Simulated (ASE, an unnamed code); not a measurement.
# Hcp Sc, an end member of the Hf–Sc series (64 atoms) in motion, part 2 of 2

Aim: follow hcp Sc, an end member of the Hf–Sc series (64 atoms) for a short time with forces from DFT, then look at structure and electrons in the last frame.

unnamed code; Kohn-Sham DFT, PBE, PAW (set soft_2), plane waves.

So far. Step 3 (Dynamics started at 300 K): Over the second half of 164 fs the temperature averages 197 K with swings of 20 K r.m.s. The conserved energy stays within 0.032 meV/atom, peak to peak. The atoms reach a mean square displacement of 0.014 Å² at the end; the farthest move is 0.20 Å. The mean temperature of 197 K lies well off the 300 K of the input, so the thermostat hasn't yet brought the run to equilibrium. The run spans 0.16 ps, too short for its means to be equilibrium values.

### 4. Structure statistics late in the run

The g(r) is a mean over the second half; what follows it is taken at the last frame.

Bonds before and after, by the cutoffs listed below:

| pair | bonds before | bonds after | mean before (Å) | mean after (Å) | spread before (Å) | spread after (Å) |
| --- | --- | --- | --- | --- | --- | --- |
| Sc-Sc | 384 | 384 | 3.283 | 3.285 | 0.036 | 0.085 |

Density 2.99 g/cm³, 25.00 Å³ an atom.

Mean of 15 frames. Pair distribution function in bins of 0.2 Å:

| r (Å) | total |
| --- | --- |
| 3.00 | 0.14 |
| 3.20 | 6.50 |
| 3.40 | 4.36 |
| 3.60 | 0.08 |
| 3.80 | 0.00 |
| 4.00 | 0.00 |
| 4.20 | 0.00 |
| 4.40 | 0.20 |
| 4.60 | 1.80 |
| 4.80 | 0.76 |
| 5.00 | 0.02 |
| 5.20 | 0.42 |
| 5.40 | 0.35 |
| 5.60 | 2.40 |
| 5.80 | 2.92 |
| 6.00 | 0.42 |
| 6.20 | 2.12 |
| 6.40 | 0.76 |
| 6.60 | 1.04 |
| 6.80 | 0.22 |
| 7.00 | 0.01 |
| 7.20 | 0.49 |
| 7.40 | 1.48 |
| 7.60 | 0.65 |
| 7.80 | 1.27 |

Bonds by pair of elements; cutoffs follow the first minimum of g(r), held within bounds set by covalent radii, and pairs that aren't listed don't count as bonded:

| pair A-B | cutoff (Å) | bonds | mean length (Å) | spread (Å) | shortest (Å) | B about A | A about B |
| --- | --- | --- | --- | --- | --- | --- | --- |
| Sc-Sc | 3.88 | 384 | 3.29 | 0.085 | 3.02 | 12 | 12 |

How many atoms have how many bonded neighbours:

| element | mean | 12 |
| --- | --- | --- |
| Sc | 12 | 64 |

The first peak of g(r) lies near 3.28 Å. Counting bonds as in the table, all Sc atoms have 12 bonded neighbours.

### 5. Single point at the last frame

The last frame is solved once more, with the analyses that the dynamics left out.

input.yaml

```yaml
crystal:
  lattice:
    - [13.236, 0.0, 0.0]
    - [-6.618, 11.46271, 0.0]
    - [0.0, 0.0, 10.546]
  atoms:
    - { symbol: Sc, position: [0.0019, 0.99446, 0.98621] }
    - { symbol: Sc, position: [0.08811, 0.16344, 0.24061] }
    - { symbol: Sc, position: [0.01026, 0.00584, 0.50037] }
    - { symbol: Sc, position: [0.08011, 0.16441, 0.74715] }
    [... 54 atom lines left out ...]
    - { symbol: Sc, position: [0.74666, 0.49299, 0.49604] }
    - { symbol: Sc, position: [0.84176, 0.68198, 0.75577] }
    - { symbol: Sc, position: [0.74277, 0.75111, 0.99603] }
    - { symbol: Sc, position: [0.83145, 0.89863, 0.2515] }
    - { symbol: Sc, position: [0.7519, 0.74886, 0.5021] }
    - { symbol: Sc, position: [0.82582, 0.91012, 0.74676] }
kpoints:
  mp_grid: { grid: [2, 2, 2] }
hamiltonian:
  xc: pbe
scf:
  occupations: { method: cold, width: 0.15 }
output:
  forces: true
  stress: true
  populations: intrinsic
  dos:
    method: { smearing: { sigma: 0.15 } }
    de: 0.1
    projected: { site_lists: { Sc: [Sc] } }
  eigenvalues: true
  write_density: true
  write_potential: true
  volumetric_format: npy
  elf: true
```

Command:

```
$ dft run input.yaml --threads 16 --pin off --max-ram 31232MiB --backend cpu --events-out ev --progress --plain --runs-dir out
```

Numbers of over 12 decimals in the logs are rounded to 6 here.

The program printed:

```text
[...]
Crystal: 64 atoms, lattice volume = 1600.044 Å³
Basis set: ecut = 420 eV, 31331 PW (Γ), exchange–correlation on 180×180×144 points (8 copies of the dense FFT grid, shifted against one another)
Bands: 423, of which v1, the nominal top of the filled ones, is band 352 counted from 1 (351 counted from 0)
Symmetry: 1 space group operations
[...]
k-points: 8
[...]
SCF iter   1: F=—  HF=-136690.377962 eV  |F-HF|=—  |Δ(HF+E_count)|=         —  Δρ=2.69e-3  dr2=2.94e-1  ethr=1.77e-3  ⟨swp⟩=8.4  Hψ=15070  notcnv=0
[...]
SCF iter   7: F=-136690.374998 eV  HF=-136690.374998 eV  |F-HF|=6.67e-8  |Δ(HF+E_count)|=   9.77e-8  S|Δr|=    0.00e0  Δρ=1.69e-6  dr2=9.30e-8  ethr=1.42e-11  ⟨swp⟩=21.4  Hψ=22805  notcnv=0
SCF 1 converged in 7 iterations: F = -136690.374998 eV  dr2 = 9.30e-8
[...]
SCF converged after 7 iterations
[...]
Free energy (F): -136690.374998 eV
[...]
Internal energy: -136690.445713 eV  (E = F + TS)
E sigma→0 (E₀):  -136690.398569 eV
Entropy (-TS):   0.070715 eV (1.105 meV/atom)
Fermi energy:    9.097957 eV
[...]
--- Forces (eV/Å), atoms counted from 1 ---
  atom   1  Sc    -0.39578980     0.28436072     0.32392149
  atom   2  Sc    -0.30653014    -0.06279960     0.41571777
  atom   3  Sc    -0.45129243    -0.32852122    -0.17482853
  atom   4  Sc     0.12851815     0.22161284     0.21657697
  atom   5  Sc    -0.46421339     0.10023979    -0.11973810
  atom   6  Sc     0.09254865     0.09895036    -0.37066415
  atom   7  Sc    -0.28136797     0.10029207    -0.09162010
  atom   8  Sc     0.24779610     0.30071282    -0.08802609
  atom   9  Sc    -0.50706999    -0.15844128     0.13883308
  atom  10  Sc     0.37203183    -0.04948827    -0.24121891
  atom  11  Sc    -0.06549928    -0.38701740     0.14856578
  atom  12  Sc     0.02786536    -0.11572999    -0.03566373
  atom  13  Sc     0.01323975    -0.52869287     0.11271146
  atom  14  Sc    -0.57053249    -0.10919992     0.14725208
[...]
atom  63  Sc    -0.27770357    -0.12106132     0.00540977
  atom  64  Sc    -0.01331450     0.41972259    -0.02081619
  max |Σ_I F_I| component: 6.47e-6 eV/Å
--- Stress (GPa, compression-positive) ---
       -0.256708       0.004134       0.027247
        0.004134       0.070129      -0.017320
        0.027247      -0.017320      -1.828444
  P = ⅓ Tr σ = -0.6717 GPa (-6.717 kbar)
--- Band table (eV; the first three rows and the last of 8) ---
[...]
--- intrinsic populations: 64 sites ---
  site symbol       q [e]
     0     Sc     10.9802
     1     Sc     11.0028
     2     Sc     10.9894
[...]
63     Sc     10.9953
  spilling = 0.000000 (of n_electrons = 704.000000)
```

The job ended after 1.8 min (16 threads of Arm Neoverse V2, shared host; peak memory 24 GiB).

The run gave:

| Quantity | Value |
| --- | --- |
| free energy | -136690.3750 eV |
| free energy per atom | -2135.7871 eV/atom |
| SCF cycles | 7 |
| pressure | -0.6717 GPa |
| r.m.s. force component | 0.2503 eV/Å |
| longest force | 1.024 eV/Å |
| Fermi energy | 9.098 eV |
| levels partly filled by over 2 per cent | 155 |

Length of the force by element:

| element | coordination | atoms | mean length of the force (eV/Å) | spread | least | most |
| --- | --- | --- | --- | --- | --- | --- |
| Sc | all | 64 | 0.404 | 0.156 | 0.120 | 1.02 |

Intrinsic-atomic-orbital charges by element:

| element | coordination | atoms | mean charge (e) | spread | least | most |
| --- | --- | --- | --- | --- | --- | --- |
| Sc | all | 64 | 0 | 0.0123 | -0.0372 | 0.0266 |

States in the cell by windows of 0.5 eV, zero at the Fermi level; the larger projections on atomic orbitals stand beside the total:

| from (eV) | to (eV) | total | Sc d | Sc s |
| --- | --- | --- | --- | --- |
| -10 | -5.5 | 0.0 | 0.0 | 0.0 |
| -5.5 | -5 | 0.2 | 0.0 | 0.2 |
| -5 | -4.5 | 2.3 | 0.0 | 2.3 |
| -4.5 | -4 | 4.1 | 0.1 | 4.0 |
| -4 | -3.5 | 6.3 | 0.3 | 5.9 |
| -3.5 | -3 | 6.1 | 0.5 | 5.5 |
| -3 | -2.5 | 13.6 | 2.2 | 11.0 |
| -2.5 | -2 | 8.4 | 2.6 | 5.6 |
| -2 | -1.5 | 25.8 | 12.4 | 12.5 |
| -1.5 | -1 | 25.9 | 18.1 | 6.9 |
| -1 | -0.5 | 37.9 | 32.1 | 3.9 |
| -0.5 | 0 | 59.3 | 51.9 | 2.3 |
| 0 | 0.5 | 50.3 | 42.6 | 2.0 |
| 0.5 | 1 | 43.4 | 38.9 | 1.2 |

The stored curve holds about 190 of the 704 electrons; the rest, give or take the few that broadening carries across the Fermi level, lie in deeper levels below its range.

The levels nearest the highest filled one (over half full), pooled over k-points and spins:

| level less the highest filled one (eV) | occupation |
| --- | --- |
| -0.0148 | 1.15 |
| -0.0109 | 1.11 |
| -0.0104 | 1.10 |
| -0.0069 | 1.07 |
| -0.0043 | 1.04 |
| 0 | 1.00 |
| 0.0018 | 0.983 |
| 0.0038 | 0.964 |
| 0.0045 | 0.957 |
| 0.0078 | 0.925 |
| 0.0107 | 0.897 |
| 0.0152 | 0.855 |

Electrostatic potential energy in the ab plane at fractional z = 0.002, with atoms of Sc within 0.2 Å of it. With pseudopotentials it is smooth inside the atoms' cores, unlike the true potential.

Ten even steps from '0' (-62 eV) to '9' (11 eV), each cell a mean:
```
1489997411589998522589999732368999741
7899998767899998778999999877899999866
9999999999999999999999999999999999999
8888999999889999998878999999889999999
4357999975457999974236899986457999986
0158998620058999730037999730047999861
3689997512589998643579998621479999752
8999998777899999888999998767899999877
9999999999999999999999999999999999999
9888999998888999999999999999888999999
5357999874357999987567999975346899997
0048998620058999741047999740037999962
2579998532589998510369998632479999852
7899998878999998766899999878899999877
9999999999999999999999999999999999999
9889999999889999999989999999888999999
5457999975468999986557999985447899997
0047998620158999730047999740037999973
1479997411479998511379998631379999851
7899998767899998767899999877899999876
9999999999999999999999999999999999999
9999999999889999999888999999888999999
6568999975568999975357999986446899998
0158998620158999620048999850026899973
```
Columns run along a (13.2 Å; values clipped at the 3rd and 97th percentile), rows up along b (13.2 Å). Atoms in or near the plane, at fractional coordinates: Sc at (0.00, 0.99), Sc at (0.01, 0.25), Sc at (0.01, 0.51), Sc at (0.01, 0.76), Sc at (0.25, 0.00), Sc at (0.25, 0.25), Sc at (0.25, 0.51), Sc at (0.25, 0.75), Sc at (0.50, 0.01), Sc at (0.50, 0.25), Sc at (0.50, 0.49), Sc at (0.51, 0.77), Sc at (0.75, 0.01), Sc at (0.75, 0.26) and more.

ELF in the ab plane at fractional z = 0.002, with atoms of Sc within 0.2 Å of it. It is the smooth field of the valence electrons, not physical close to the nuclei.

Ten even steps from '0' (0.08) to '9' (0.73), each cell a mean:
```
6832414977822411998832640597861340497
4248612564148610343148840244226840267
1355410001355421011234321111245531000
1220023211110023211242013320110023310
8993022047983012048897012027894013115
1781110672692120493394010493494031177
8623413987832530698742421886851551398
2258611453148830132149821464237961134
2455410011345431113578631001245542001
0110024311221013321111124310221013321
8994022148994012015783012037897003104
2592010682582020385594010394494022068
7732412898722521885761320698841551298
3148710342159821676326830232137961145
2466421113577520000257641111345542000
0110024311110123210110023310121013321
7883011037882023026884012027896003203
3693010683692120484593010394395022058
6841413976832421985851531797851451298
4248711564148711565238940254127961156
2577520001467520001356631001355641000
1111123211110123211221013310121013321
6761022037871022047894012016897102202
5881010684781010683592020285386011058
```
Columns run along a (13.2 Å), rows up along b (13.2 Å). Atoms in or near the plane, at fractional coordinates: Sc at (0.00, 0.99), Sc at (0.01, 0.25), Sc at (0.01, 0.51), Sc at (0.01, 0.76), Sc at (0.25, 0.00), Sc at (0.25, 0.25), Sc at (0.25, 0.51), Sc at (0.25, 0.75), Sc at (0.50, 0.01), Sc at (0.50, 0.25), Sc at (0.50, 0.49), Sc at (0.51, 0.77), Sc at (0.75, 0.01), Sc at (0.75, 0.26) and more.

Intrinsic-atomic-orbital charges run from -0.04 to +0.03 e. Among metals such projection charges depend strongly on the orbitals used and are no measure of ionicity. Within 0.4 eV of the Fermi level the largest share is Sc d (95 % of the projected weight).

A closer look about Sc62, which bears the longest force: 13 atoms, nearest first, numbered in the order of the input, with positions taken from that point.

| atom | x | y | z | distance (Å) | bonds | intrinsic-atomic-orbital charge (e) | Fx | Fy | Fz (eV/Å) |
| --- | --- | --- | --- | --- | --- | --- | --- | --- | --- |
| Sc62 | 0.00 | 0.00 | 0.00 | 0.00 | 12 | 0.02 | -0.38 | 0.95 | 0.02 |
| Sc58 | 1.54 | -2.60 | -0.09 | 3.02 | 12 | -0.01 | 0.12 | -0.52 | 0.04 |
| Sc63 | -0.06 | -1.72 | 2.64 | 3.15 | 12 | 0.00 | -0.28 | -0.12 | 0.01 |
| Sc61 | -0.20 | -1.69 | -2.69 | 3.19 | 12 | -0.03 | 0.37 | 0.13 | 0.19 |
| Sc42 | -1.75 | -2.70 | -0.10 | 3.22 | 12 | 0.01 | 0.08 | 0.13 | 0.19 |
| Sc49 | -1.75 | 1.24 | -2.54 | 3.32 | 12 | 0.00 | 0.03 | -0.30 | -0.24 |
| Sc3 | 1.66 | 1.23 | 2.62 | 3.34 | 12 | 0.01 | -0.45 | -0.33 | -0.17 |
| Sc14 | 3.36 | 0.20 | -0.10 | 3.36 | 12 | -0.02 | -0.57 | -0.11 | 0.15 |
| Sc50 | -1.69 | 2.94 | 0.02 | 3.39 | 12 | -0.01 | -0.05 | 0.51 | -0.02 |
| Sc1 | 1.62 | 1.10 | -2.80 | 3.42 | 12 | 0.02 | -0.40 | 0.28 | 0.32 |
| Sc51 | -1.81 | 1.20 | 2.65 | 3.43 | 12 | 0.01 | 0.25 | -0.37 | 0.04 |
| Sc2 | 1.64 | 3.04 | -0.11 | 3.45 | 12 | 0.00 | -0.31 | -0.06 | 0.42 |
| Sc46 | -3.45 | 0.21 | 0.06 | 3.45 | 12 | 0.00 | 0.17 | 0.08 | -0.04 |

The column of bonds counts only the pairs Sc-Sc within 3.88 Å; other neighbours, such as metal atoms beside each other in a compound, aren't counted, and periodic images can show an atom twice.

### 6. What came out

```json
{"mean temperature, second half": "196.6 K", "temperature swing, second half": "19.81 K", "slope of the conserved energy against time, by least squares": "0.0378 meV/atom/ps", "free energy per atom": "-2135.7871 eV/atom", "density": "2.986 g/cm³", "pressure": "-0.6717 GPa", "r.m.s. force component": "0.2503 eV/Å", "wall time of the 3 DFT runs": "6.7 min"}
```

In words: Over the second half of 164 fs the temperature averages 197 K with swings of 20 K r.m.s. The conserved energy stays within 0.032 meV/atom, peak to peak. The mean temperature of 197 K lies well off the 300 K of the input, so the thermostat hasn't yet brought the run to equilibrium. The run spans 0.16 ps, too short for its means to be equilibrium values. Counting bonds as in the table, all Sc atoms have 12 bonded neighbours. 155 levels are partly filled, by over 2 % (on the run's k-points), as in a metal.

**Limits.** The dynamics ran on a 1×1×1 mesh and the single point on 2×2×2, so their forces and energies differ by that too. The pressure of a single frame lacks the kinetic term, about 0.11 GPa here.

[Logs are printed without paths, hosts, clocks, repeated set-up lines and the standing remarks that a program may print on its own settings, such as how far it seeks lower states.]

[Hosts, paths, dates, database ids (printed as entryN), source tags and the programs' standing remarks are cut or masked in the printed files.]
